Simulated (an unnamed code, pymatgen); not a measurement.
# From a powder pattern to the unit cell

A single-phase powder gives the lines below with neutrons of λ = 1 Å. It contains Tl, Pd and H. Its calculated density is 8.64 g/cm³.

Simulated with pymatgen: kinematic powder neutron diffraction, constant wavelength, bound coherent scattering lengths of natural elements, Lorentz factor 1/(sin² θ cos θ), nuclear scattering alone; isotropic B of 0.34 Å² (Tl), 0.45 Å² (Pd) and 1.23 Å² (H). Listed are lines of intensity 0.5 or more between 2° and 50°.

```tsv
2θ (°)	d (Å)	I
13.571	4.2317	8.6
14.160	4.0567	66.2
16.393	3.5070	19.6
21.726	2.6531	88.0
23.264	2.4799	100.0
24.313	2.3744	2.7
27.029	2.1395	10.7
27.338	2.1158	0.6
28.542	2.0283	2.0
33.090	1.7558	9.8
33.135	1.7535	3.5
33.901	1.7150	6.7
35.956	1.6199	5.4
36.196	1.6096	36.9
37.140	1.5700	76.2
37.180	1.5684	7.2
37.835	1.5422	1.1
39.972	1.4629	54.7
41.522	1.4106	4.0
43.402	1.3522	6.5
44.287	1.3265	4.5
44.889	1.3096	3.8
46.694	1.2617	19.5
47.530	1.2407	9.1
47.563	1.2399	2.2
49.695	1.1899	1.4
49.880	1.1858	17.9
```

**Task.** Index the lines, give the cell and say what the absences tell of the space group.

The lines index on tetragonal axes, where 1/d² = (h² + k²)/a² + l²/c². Least squares over the listed lines gives 1/a² = 0.040653 and 1/c² = 0.015192 Å⁻².

```
2θ (°)  1/d² obs  hkl  1/d² calc
13.571   0.05584  101    0.05584
14.160   0.06077  002    0.06077
16.393   0.08130  110    0.08131
21.726   0.14207  112    0.14207
23.264   0.16261  200    0.16261
24.313   0.17738  103    0.17738
27.029   0.21845  211    0.21845
27.338   0.22337  202    0.22338
28.542   0.24307  004    0.24307
33.090   0.32437  114    0.32437
33.135   0.32523  220    0.32522
33.901   0.33999  213    0.33999
35.956   0.38106  301    0.38107
36.196   0.38600  222    0.38599
37.140   0.40567  204    0.40568
37.180   0.40652  310    0.40653
37.835   0.42044  105    0.42044
39.972   0.46728  312    0.46729
41.522   0.50260  303    0.50260
43.402   0.54690  006    0.54690
44.287   0.56830  224    0.56829
44.889   0.58305  215    0.58305
46.694   0.62821  116    0.62821
47.530   0.64959  314    0.64959
47.563   0.65044  400    0.65044
49.695   0.70629  411    0.70629
49.880   0.71122  402    0.71121
```

Cell: a = 4.9597 Å, c = 8.1133 Å; volume 199.6 Å³.

All indices obey h+k+l=2n, so the lattice is body-centred (I). The space group sets no further condition on zones or rows. Absences alone leave I4, I-4, I4/m, I422, I4mm, I-4m2, I-42m and I4/mmm; intensities must choose among them.

The cell's mass is ρV/1.6605 = 1038 u, which 2 × Tl2H4Pd (519.22 u each) matches.

Structure used (Tl2H4Pd, I4/mmm (no. 139)):

```csv
site,atom,x,y,z
4d,Tl,1/2,0,1/4
2a,Pd,0,0,0
8h,H,0.2356,0.7644,0
```

The structure is made up (other elements in a known structure type) and was relaxed with DFT (PBEsol) in that symmetry; it need not be stable.

Wall times of the underlying runs (Tl2H4Pd), all on 4 threads of AMD EPYC 7B13 (Zen 3), shared host:

| program | run | level | atoms | k-mesh | cutoff | wall time |
| --- | --- | --- | --- | --- | --- | --- |
| pymatgen | neutron powder pattern | – | – | – | – | 1.8 s |
| unnamed code | cell relaxation | PBEsol | 7 | 7×7×7 | 420 eV | 20 s |

[Logs are printed without paths, hosts, clocks, repeated set-up lines and the standing remarks that a program may print on its own settings, such as how far it seeks lower states.]

[A formula made up here can match a known compound.]
